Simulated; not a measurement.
**The puckered SnS bilayer (AB) between two gates**

How do the bands of the puckered SnS bilayer (AB) follow a displacement field between two gates?

Calculated with an electronic-structure code; plane-wave DFT, PBE-D3(BJ), built-in PAW.

## Step 1: Starting point

The cell holds 8 atoms: 4 Sn and 4 S. Cell: a = 4.300 Å, b = 4.080 Å, c = 47.575 Å, α = 90.0°, β = 90.0°, γ = 90.0°. Regions: layer 1: puckered SnS, 4 atoms (2 Sn and 2 S); layer 2: puckered SnS, 4 atoms (2 Sn and 2 S). Vacuum lies along c.

## Step 2: Relaxing the slab

The starting cell is a guess, so the in-plane lattice and the atoms are relaxed first, with the slab cut off from its images along the normal.

input.yaml reads:

```yaml
crystal:
  lattice:
    - [4.3, 0.0, 0.0]
    - [0.0, 4.08, 0.0]
    - [0.0, 0.0, 47.5751999986]
  atoms:
    - { symbol: Sn, position: [0.06, 0.0, 0.4130303183] }
    - { symbol: S, position: [0.44, 0.5, 0.4151322538] }
    - { symbol: S, position: [0.94, 0.0, 0.4663690326] }
    - { symbol: Sn, position: [0.56, 0.5, 0.4684709681] }
    - { symbol: Sn, position: [0.06, 0.5, 0.5315290319] }
    - { symbol: S, position: [0.44, 0.0, 0.5336309674] }
    - { symbol: S, position: [0.94, 0.5, 0.5848677462] }
    - { symbol: Sn, position: [0.56, 0.0, 0.5869696817] }
  periodic: [true, true, false]
kpoints:
  mp_grid: { grid: [8, 8, 1] }
hamiltonian:
  xc: pbe
  dispersion: d3bj
scf:
  occupations: { method: fermi_dirac, width: 0.05 }
  convergence: { dr2_threshold: 1.0e-09 }
relax:
  f_tol: 0.004
  max_steps: 90
  cell: {}
output:
  write_potential: true
  write_density: true
  volumetric_format: npy
```

Command:

```
dft run input.yaml --threads 4 --pin off --max-ram 8192MiB --backend cpu --events-out ev --progress --plain --runs-dir out
```

Numbers of over 12 decimals in the logs are rounded to 6 here.

The program printed:

```text
Warning: relax.cell: scf.convergence.dr2_threshold = 1e-9 eV is looser than the 2.39533196444e-10 eV advised for a relaxation that steers and ends on the stress (1e-10 eV for each atom of the cell: 8, times the square of relax.cell.stress_2d_tol = 0.05 N/m over 18.3 Å (the atoms' height at the walk's start and 5 Å past either face), 2.736e-2 GPa, over a crystal's default 0.05). What an SCF threshold leaves in a stress goes as its square root, and in the free energy as the threshold itself, and one threshold admits the most on a small cell: [figures from the program's tests cut] Set scf.convergence.dr2_threshold to 2.39533196444e-10 eV or tighter. [rest of the remark cut]
Engine: dft, x86_64-unknown-linux-gnu
Pseudopotentials: kind: paw
Pseudopotential: Sn, paw, valence charge 14, recommended cutoff 420 eV (normal), Sn.paw
Pseudopotential: S, paw, valence charge 6, recommended cutoff 420 eV (normal), S.paw
Functional definition: PBE
  parameter kappa = 0.804
  parameter beta = 0.066725
  exchange = pbe_x(kappa = kappa, mu = beta*pi^2/3)
  correlation = pbe_c(beta = beta)
Crystal: 8 atoms, lattice volume = 834.659 Å³
Basis set: ecut = 420 eV, 16289 PW (Γ), exchange–correlation on 60×60×640 points (8 copies of the dense FFT grid, shifted against one another)
Bands: 48, of which v1, the nominal top of the filled ones, is band 40 counted from 1 (39 counted from 0)
Symmetry: 4 space group operations
Space group: Pmc21 (ITA 26), of the structure as read, at distance tolerance 9.4e-5 Å
k-points: 25 of 64 (time reversal used)
Non-local potential: Sn, projectors of the file, l = 0: 2, l = 1: 2, l = 2: 2, l = 3: 2
Non-local potential: S, projectors of the file, l = 0: 2, l = 1: 2, l = 2: 2
PAW form: soft (Blöchl's): semilocal exchange-correlation on the pseudo side does not see the compensation charge
PAW one-centre angular grid: Sn, 590 points (default); XC on 64 Gauss nodes
PAW one-centre angular grid: S, 110 points (default); XC on 64 Gauss nodes
Initial density: superposition of atomic densities (neutral atoms: chi_scale 0, normalization atom), corrected by the library's trained network
Initial wavefunctions: pseudopotential atomic-orbital guess
Functional: x = pbe(κ = 0.804, μ = 0.219515), c = pbe(β = 0.066725)
SCF iter   1: F=—  HF=-27710.405909 eV  |F-HF|=—  |Δ(HF+E_count)|=         —  Δρ=9.91e-4  dr2=2.42e-2  ethr=1.77e-3  ⟨swp⟩=12.8  Hψ=7159  notcnv=0
preconditioner: auto → Resta (q_TF=auto, 1.846 Å⁻¹)  ε∞=1.5  [insulator: Δε(μ)=1.289 eV  Ē_g=16.239 eV  σ=0.050 eV  W_gap=1.00  n_scr=90 (ndim 8)  ℏωp=11.5 eV  f_vac=0.737  D(μ)=0.00/eV (n_scr^D=0)  ε∞_Penn≈1.5  vacuum switching on, ρ_ref=1.9e-2 e/Å³]
SCF iter   2: F=—  HF=-27710.405895 eV  |F-HF|=—  |Δ(HF+E_count)|=   1.37e-5  Δρ=7.45e-4  dr2=4.12e-2  ethr=3.03e-5  ⟨swp⟩=4.2  Hψ=3362  notcnv=0  defer=48
SCF iter   3: F=—  HF=-27710.401591 eV  |F-HF|=—  |Δ(HF+E_count)|=   4.30e-3  Δρ=3.92e-4  dr2=5.59e-3  ethr=3.03e-5  ⟨swp⟩=2.5  Hψ=1604  notcnv=0  defer=48
SCF iter   4: F=—  HF=-27710.401285 eV  |F-HF|=—  |Δ(HF+E_count)|=   3.06e-4  Δρ=1.64e-4  dr2=2.27e-4  ethr=6.98e-6  ⟨swp⟩=2.7  Hψ=1526  notcnv=0  defer=48
SCF iter   5: F=—  HF=-27710.401471 eV  |F-HF|=—  |Δ(HF+E_count)|=   1.86e-4  Δρ=5.13e-5  dr2=2.90e-5  ethr=2.84e-7  ⟨swp⟩=3.2  Hψ=2631  notcnv=0  defer=48
SCF iter   6: F=—  HF=-27710.401708 eV  |F-HF|=—  |Δ(HF+E_count)|=   2.36e-4  Δρ=1.78e-5  dr2=2.43e-6  ethr=3.62e-8  ⟨swp⟩=3.7  Hψ=2558  notcnv=0  defer=48
SCF iter   7: F=—  HF=-27710.401785 eV  |F-HF|=—  |Δ(HF+E_count)|=   7.70e-5  Δρ=5.31e-6  dr2=3.36e-7  ethr=3.04e-9  ⟨swp⟩=3.0  Hψ=2615  notcnv=0  defer=48
SCF iter   8: F=—  HF=-27710.401785 eV  |F-HF|=—  |Δ(HF+E_count)|=   6.83e-8  Δρ=1.69e-6  dr2=2.71e-8  ethr=4.20e-10  ⟨swp⟩=3.0  Hψ=2496  notcnv=0  defer=48
SCF iter   9: F=—  HF=-27710.401785 eV  |F-HF|=—  |Δ(HF+E_count)|=   2.27e-8  Δρ=4.49e-7  dr2=1.60e-9  ethr=3.39e-11  ⟨swp⟩=3.0  Hψ=2578  notcnv=0  defer=48
SCF iter  10: F=-27710.401785 eV  HF=-27710.401785 eV  |F-HF|=1.27e-9  |Δ(HF+E_count)|=   4.07e-9  Δρ=1.23e-7  dr2=1.64e-10  ethr=1.25e-12  ⟨swp⟩=11.4  Hψ=9167  notcnv=0
SCF 1 converged in 10 iterations: F = -27710.401785 eV  dr2 = 1.64e-10
  greatest PAW one-centre occupation: 0.992 electrons in one spin orbital (limit 2), on the Sn atom at site 3 (counted from 0), in its partial waves of l = 2
relax step   1: F+E_penalty+E_count = -27710.40178467 eV  Δ(F+E_penalty+E_count) = +0.000e0 eV  max|allowed force component| = 6.687e-1 eV/Å  Δτ_max = 0.0000 Å  P = +2.967 N/m  Ω = 834.659 Å³  fix = [c, alpha, beta]  reactions: c +0.000 N/m  (10 SCF iters, accepted)
Crystal: 8 atoms, lattice volume = 833.802 Å³
Initial density: handed on by an earlier stage of this run
Initial wavefunctions: those handed on with the density
iter 1 solved again at ethr=2.71e-4 eV; its pass at ethr=3.10e-3 eV (dr2=2.17e-1 eV) is discarded
SCF iter   1: F=—  HF=-27710.758710 eV  |F-HF|=—  |Δ(HF+E_count)|=         —  Δρ=4.04e-3  dr2=2.17e-1  ethr=2.71e-4  ⟨swp⟩=2.9  Hψ=8886  notcnv=0
preconditioner: auto → Resta (q_TF=auto, 1.846 Å⁻¹)  ε∞=1.5  [insulator: Δε(μ)=1.325 eV  Ē_g=15.980 eV  σ=0.050 eV  W_gap=1.00  n_scr=90 (ndim 8)  ℏωp=11.5 eV  f_vac=0.734  D(μ)=0.00/eV (n_scr^D=0)  ε∞_Penn≈1.5  vacuum switching on, ρ_ref=1.9e-2 e/Å³]
SCF iter   2: F=—  HF=-27710.713138 eV  |F-HF|=—  |Δ(HF+E_count)|=   4.56e-2  Δρ=2.35e-3  dr2=4.45e-2  ethr=2.71e-4  ⟨swp⟩=4.6  Hψ=2900  notcnv=0
SCF iter   3: F=—  HF=-27710.709973 eV  |F-HF|=—  |Δ(HF+E_count)|=   3.17e-3  Δρ=1.06e-3  dr2=2.40e-2  ethr=5.56e-5  ⟨swp⟩=4.1  Hψ=2575  notcnv=0
SCF iter   4: F=—  HF=-27710.711283 eV  |F-HF|=—  |Δ(HF+E_count)|=   1.31e-3  Δρ=6.15e-4  dr2=3.12e-2  ethr=3.00e-5  ⟨swp⟩=3.3  Hψ=1988  notcnv=0  defer=3
SCF iter   5: F=—  HF=-27710.707582 eV  |F-HF|=—  |Δ(HF+E_count)|=   3.70e-3  Δρ=1.84e-4  dr2=6.79e-4  ethr=3.00e-5  ⟨swp⟩=2.3  Hψ=1566  notcnv=0  defer=9
SCF iter   6: F=—  HF=-27710.707616 eV  |F-HF|=—  |Δ(HF+E_count)|=   3.40e-5  Δρ=5.68e-5  dr2=2.73e-5  ethr=8.48e-7  ⟨swp⟩=3.4  Hψ=2523  notcnv=0  defer=10
SCF iter   7: F=—  HF=-27710.707683 eV  |F-HF|=—  |Δ(HF+E_count)|=   6.69e-5  Δρ=2.02e-5  dr2=2.58e-6  ethr=3.41e-8  ⟨swp⟩=3.2  Hψ=2471  notcnv=0  defer=10
SCF iter   8: F=—  HF=-27710.707760 eV  |F-HF|=—  |Δ(HF+E_count)|=   7.69e-5  Δρ=5.85e-6  dr2=4.78e-7  ethr=3.23e-9  ⟨swp⟩=3.2  Hψ=2450  notcnv=0  defer=8
SCF iter   9: F=—  HF=-27710.707760 eV  |F-HF|=—  |Δ(HF+E_count)|=   1.79e-8  Δρ=1.71e-6  dr2=3.84e-8  ethr=5.98e-10  ⟨swp⟩=3.1  Hψ=1970  notcnv=0  defer=8
[...]
SCF 3 converged in 10 iterations: F = -27710.725743 eV  dr2 = 9.18e-11
  greatest PAW one-centre occupation: 0.992 electrons in one spin orbital (limit 2), on the Sn atom at site 0 (counted from 0), in its partial waves of l = 2
relax step   3: F+E_penalty+E_count = -27710.72574324 eV  Δ(F+E_penalty+E_count) = -1.798e-2 eV  max|allowed force component| = 9.411e-2 eV/Å  Δτ_max = 0.0762 Å  P = -0.605 N/m  Ω = 826.664 Å³  energy of the carried Pulay correction = +3.827e-4 eV  fix = [c, alpha, beta]  reactions: c -0.000 N/m  (10 SCF iters, accepted)
[...]
relax step   4: F+E_penalty+E_count = -27710.74075793 eV  Δ(F+E_penalty+E_count) = -1.501e-2 eV  max|allowed force component| = 5.906e-2 eV/Å  Δτ_max = 0.0429 Å  P = -0.080 N/m  Ω = 809.019 Å³  energy of the carried Pulay correction = +1.241e-3 eV  fix = [c, alpha, beta]  reactions: c -0.000 N/m  (9 SCF iters, accepted)
[...]
relax step   5: F+E_penalty+E_count = -27710.74358269 eV  Δ(F+E_penalty+E_count) = -2.825e-3 eV  max|allowed force component| = 4.243e-2 eV/Å  Δτ_max = 0.0275 Å  P = -0.022 N/m  Ω = 801.720 Å³  energy of the carried Pulay correction = +1.601e-3 eV  fix = [c, alpha, beta]  reactions: c -0.000 N/m  (9 SCF iters, accepted)
[...]
relax step   6: F+E_penalty+E_count = -27710.74301531 eV  Δ(F+E_penalty+E_count) = +5.674e-4 eV  max|allowed force component| = 6.153e-2 eV/Å  Δτ_max = 0.0371 Å  P = -0.081 N/m  Ω = 806.966 Å³  energy of the carried Pulay correction = +1.342e-3 eV  fix = [c, alpha, beta]  (9 SCF iters, rejected (line search))
[...]
relax step   7: F+E_penalty+E_count = -27710.74443558 eV  Δ(F+E_penalty+E_count) = -8.529e-4 eV  max|allowed force component| = 7.159e-3 eV/Å  Δτ_max = 0.0185 Å  P = -0.029 N/m  Ω = 803.786 Å³  energy of the carried Pulay correction = +1.498e-3 eV  fix = [c, alpha, beta]  reactions: c -0.000 N/m  (8 SCF iters, accepted)
[...]
relax step   8: F+E_penalty+E_count = -27710.74449505 eV  Δ(F+E_penalty+E_count) = -5.947e-5 eV  max|allowed force component| = 1.302e-3 eV/Å  Δτ_max = 0.0036 Å  P = -0.002 N/m  Ω = 803.464 Å³  energy of the carried Pulay correction = +1.514e-3 eV  fix = [c, alpha, beta]  reactions: c -0.000 N/m  (7 SCF iters, accepted)
Initial wavefunctions: pseudopotential atomic-orbital guess (no wavefunctions were taken with the density)
iter 1 solved again at ethr=1.11e-6 eV; its pass at ethr=3.10e-3 eV (dr2=8.89e-4 eV) is discarded
SCF iter   1: F=—  HF=-27710.742901 eV  |F-HF|=—  |Δ(HF+E_count)|=         —  Δρ=1.67e-5  dr2=3.06e-7  ethr=1.11e-6  ⟨swp⟩=4.9  Hψ=11293  notcnv=0
eigensolver tolerance schedule: the retry pair's looser diagonalisation over-reported the residual by 2906.90 of it (diagonalisation noise at an unbounded share of the residual, at the tolerance the schedule requests for it); recorded, not acted on — ethr = c·dr2/N_el stays at c = 1.0e-1
preconditioner: auto → Resta (q_TF=auto, 1.857 Å⁻¹)  ε∞=1.5  [insulator: Δε(μ)=1.193 eV  Ē_g=16.136 eV  σ=0.050 eV  W_gap=1.00  n_scr=92 (ndim 8)  ℏωp=11.7 eV  f_vac=0.735  D(μ)=0.00/eV (n_scr^D=0)  ε∞_Penn≈1.5  vacuum switching on, ρ_ref=1.9e-2 e/Å³]
SCF iter   2: F=—  HF=-27710.743245 eV  |F-HF|=—  |Δ(HF+E_count)|=   3.45e-4  Δρ=8.72e-6  dr2=8.79e-8  ethr=3.82e-10  ⟨swp⟩=5.5  Hψ=4460  notcnv=0
SCF iter   3: F=—  HF=-27710.743246 eV  |F-HF|=—  |Δ(HF+E_count)|=   3.03e-7  Δρ=1.97e-6  dr2=1.02e-7  ethr=1.10e-10  ⟨swp⟩=2.7  Hψ=2367  notcnv=0
SCF iter   4: F=—  HF=-27710.743246 eV  |F-HF|=—  |Δ(HF+E_count)|=   1.57e-8  Δρ=1.00e-6  dr2=3.36e-8  ethr=1.10e-10  ⟨swp⟩=3.0  Hψ=1850  notcnv=0
SCF iter   5: F=—  HF=-27710.743246 eV  |F-HF|=—  |Δ(HF+E_count)|=   4.15e-9  Δρ=5.35e-7  dr2=2.42e-9  ethr=4.20e-11  ⟨swp⟩=2.8  Hψ=1774  notcnv=0
SCF iter   6: F=-27710.743246 eV  HF=-27710.743246 eV  |F-HF|=1.24e-10  |Δ(HF+E_count)|=  3.42e-10  Δρ=1.82e-7  dr2=2.01e-10  ethr=1.25e-12  ⟨swp⟩=17.9  Hψ=10925  notcnv=0
SCF 9 converged in 6 iterations: F = -27710.743246 eV  dr2 = 2.01e-10
relax step   9: F+E_penalty+E_count = -27710.74324552 eV  Δ(F+E_penalty+E_count) = +1.250e-3 eV  max|allowed force component| = 1.453e-3 eV/Å  Δτ_max = 0.0000 Å  P = -0.009 N/m  Ω = 803.464 Å³  fix = [c, alpha, beta]  reactions: c -0.000 N/m  stress off target by 1.50e-2 N/m on what of the cell is left free  SCF on the basis re-selected at this cell (its energy is not comparable with the rows above)  (6 SCF iters)
basis re-selected at this cell: Δ(F+E_penalty+E_count) = +1.250e-3 eV, ΔP = -0.007 N/m vs the last step (what re-selecting the basis moved, of the pressure what is left beyond the Pulay correction that the steps carried, after the strain that the cell walked since its last selection, with what the two solves' SCF thresholds leave and, on support functions, any second-order correction that the steps lacked; it is no m [...]
SCF converged after 6 iterations
Free energy (F): -27710.743246 eV
Harris-Foulkes:  -27710.743246 eV  (|F-HF|=1.24e-10)
Internal energy: -27710.743245 eV  (E = F + TS)
E sigma→0 (E₀):  -27710.743245 eV
Entropy (-TS):   -0.000001 eV (-0.000 meV/atom)
Fermi energy:    -3.877181 eV
--- Per-component energies (eV) ---
  E_band       = -1408.564532
  E_kinetic    = 1167.643324
  E_local      = -286991.644731  (includes V_loc(G=0)·N_el)
  E_nonlocal   = -16.567681
  E_hartree    = 143294.701442
  E_xc         = -1920.872476
  E_vxc        = -735.166626  (∫ρ·V_xc dr)
  E_paw        = -18935.130180  (= ΣΔE_a)
  E_vpaw       = -1422.234004  (= ΣTr[D̂ρ^β])
  E_aug_tail   = 0.000005  (compensation charges beyond the density's cutoff)
  E_ewald      = 135693.386471
  E_disp       = -2.259420  (pairwise vdW)
  E_smearing   = -0.000001  (= −TS)
  E_closure    = -0.000000  (closes the sum)
  Σ components = -27710.743246   (vs F -27710.743246, Δ=0.00e0)
--- Forces (eV/Å), atoms counted from 1 ---
  atom   1  Sn     0.00002653    -0.00000000    -0.00091766
  atom   2  S     -0.00045455     0.00000000     0.00027140
  atom   3  S      0.00043354     0.00000000     0.00050533
  atom   4  Sn    -0.00000702    -0.00000000     0.00145265
  atom   5  Sn    -0.00000702    -0.00000000    -0.00145265
  atom   6  S      0.00043354     0.00000000    -0.00050533
  atom   7  S     -0.00045455     0.00000000    -0.00027140
  atom   8  Sn     0.00002653    -0.00000000     0.00091766
  max |Σ_I F_I| component: 2.98e-6 eV/Å
--- 2D stress c σ (N/m, compression-positive) ---
       -0.015015      -0.000000       0.000000
       -0.000000      -0.003089       0.000000
        0.000000       0.000000      -0.000000
  P = ½ c Tr σ = -0.0091 N/m
--- Band table (eV; the first three rows and the last of 25) ---
  k-point 0: bands = [... 36 lower, -6.3355, -6.3262, -4.8135, -4.7636, -3.2937, -1.8319, -1.2643, -1.0591, ... 4 higher]
  k-point 1: bands = [... 36 lower, -6.0700, -5.9225, -4.8923, -4.8479, -3.1622, -1.7555, -1.2280, -1.2100, ... 4 higher]
  k-point 2: bands = [... 36 lower, -5.3241, -5.2879, -5.2528, -4.9678, -2.7568, -2.3664, -2.0357, -1.8139, ... 4 higher]
  k-point 24: bands = [... 36 lower, -6.2361, -6.2361, -6.1392, -6.1392, -1.4153, -1.4153, -1.0994, -1.0994, ... 4 higher]
  the weakly bound empty levels are not read free of the cell's end (no_gap_told)
--- Relaxed structure (8 steps of the walk, 7 accepted, 1 SCFs on fresh bases) ---
  F+E_penalty+E_count = -27710.74324552 eV   max|allowed force component| = 1.453e-3 eV/Å   (the final SCF, on the basis selected at the relaxed cell)
  cell:  # Å, volume = 803.4638 Å³
    - [4.178379, 0, 0]
    - [0, 4.041828, 0]
    - [0, 0, 47.5751999986]
  atoms:
    - { symbol: Sn, position: [0.029268, 0, 0.410268] }
    - { symbol: S, position: [0.466986, 0.5, 0.416951] }
    - { symbol: S, position: [0.967786, 0, 0.464516] }
    - { symbol: Sn, position: [0.535960, 0.5, 0.471283] }
    - { symbol: Sn, position: [0.035960, 0.5, 0.528717] }
    - { symbol: S, position: [0.467786, 0, 0.535484] }
    - { symbol: S, position: [0.966986, 0.5, 0.583049] }
    - { symbol: Sn, position: [0.529268, 0, 0.589732] }
```

It took 4 min on 4 threads of Intel Xeon Platinum 8488C (Sapphire Rapids), shared host; peak memory 1.6 GiB.

Step by step:

| step | energy less that of the first step (eV) | largest force component (eV/Å) | volume (Å³) |
| --- | --- | --- | --- |
| 1 | 0.0000 | 0.6687 | 834.66 |
| 2 | -0.3060 | 0.2774 | 833.80 |
| 3 | -0.3240 | 0.0941 | 826.66 |
| 4 | -0.3390 | 0.0591 | 809.02 |
| 5 | -0.3418 | 0.0424 | 801.72 |
| 6 | -0.3412 | 0.0615 | 806.97 |
| 7 | -0.3427 | 0.0072 | 803.79 |
| 8 | -0.3427 | 0.0013 | 803.46 |
| 9* | -0.3415 | 0.0015 | 803.46 |

Relaxation steps marked * repeat the geometry before them on a plane-wave basis chosen anew for their cell, so energy and pressure can jump there. Relaxation step 6 was tried and not accepted.

The run keeps the 4 symmetry operations that it works with, so distortions that break them were not tested.

| cell as run | before | after | change |
| --- | --- | --- | --- |
| a (Å) | 4.300 | 4.178 | -2.8 % |
| b (Å) | 4.080 | 4.042 | -0.9 % |

The atoms that moved most (Å, along periodic axes as changes of fractional coordinates times the final cell, across vacuum about the mean position):

| atom | dx | dy | dz | length |
| --- | --- | --- | --- | --- |
| Sn1 | -0.128 | 0.000 | -0.131 | 0.184 |
| Sn8 | -0.128 | 0.000 | 0.131 | 0.184 |
| Sn5 | -0.100 | 0.000 | -0.134 | 0.167 |
| Sn4 | -0.100 | 0.000 | 0.134 | 0.167 |
| S3 | 0.116 | 0.000 | -0.088 | 0.146 |
| S6 | 0.116 | 0.000 | 0.088 | 0.146 |
| S2 | 0.113 | 0.000 | 0.087 | 0.142 |
| S7 | 0.113 | 0.000 | -0.087 | 0.142 |

The relaxed structure:

```cif
data_structure
_symmetry_space_group_name_H-M 'P 1'
_symmetry_Int_Tables_number 1
_cell_length_a 4.1784
_cell_length_b 4.0418
_cell_length_c 47.5752
_cell_angle_alpha 90.000
_cell_angle_beta 90.000
_cell_angle_gamma 90.000
_cell_volume 803.46
loop_
_atom_site_label
_atom_site_type_symbol
_atom_site_fract_x
_atom_site_fract_y
_atom_site_fract_z
_atom_site_occupancy
Sn1 Sn 0.02927 0.00000 0.41027 1
S2 S 0.46699 0.50000 0.41695 1
S3 S 0.96779 0.00000 0.46452 1
Sn4 Sn 0.53596 0.50000 0.47128 1
Sn5 Sn 0.03596 0.50000 0.52872 1
S6 S 0.46779 0.00000 0.53548 1
S7 S 0.96699 0.50000 0.58305 1
Sn8 Sn 0.52927 0.00000 0.58973 1
```

The lattice constant a goes from 4.300 to 4.178 Å.

(Part 1 of 3 ends here.)

[Logs are printed without paths, hosts, clocks, repeated set-up lines and the standing remarks that a program may print on its own settings, such as how far it seeks lower states.]

[Hosts, paths, dates, database ids (printed as entryN), source tags and the programs' standing remarks are cut or masked in the printed files.]

[Maps of the electrostatic potential energy from the program leave out the sawtooth potential of an applied field or a dipole correction, so their vacuum need not be flat; planar profiles and work functions include it.]
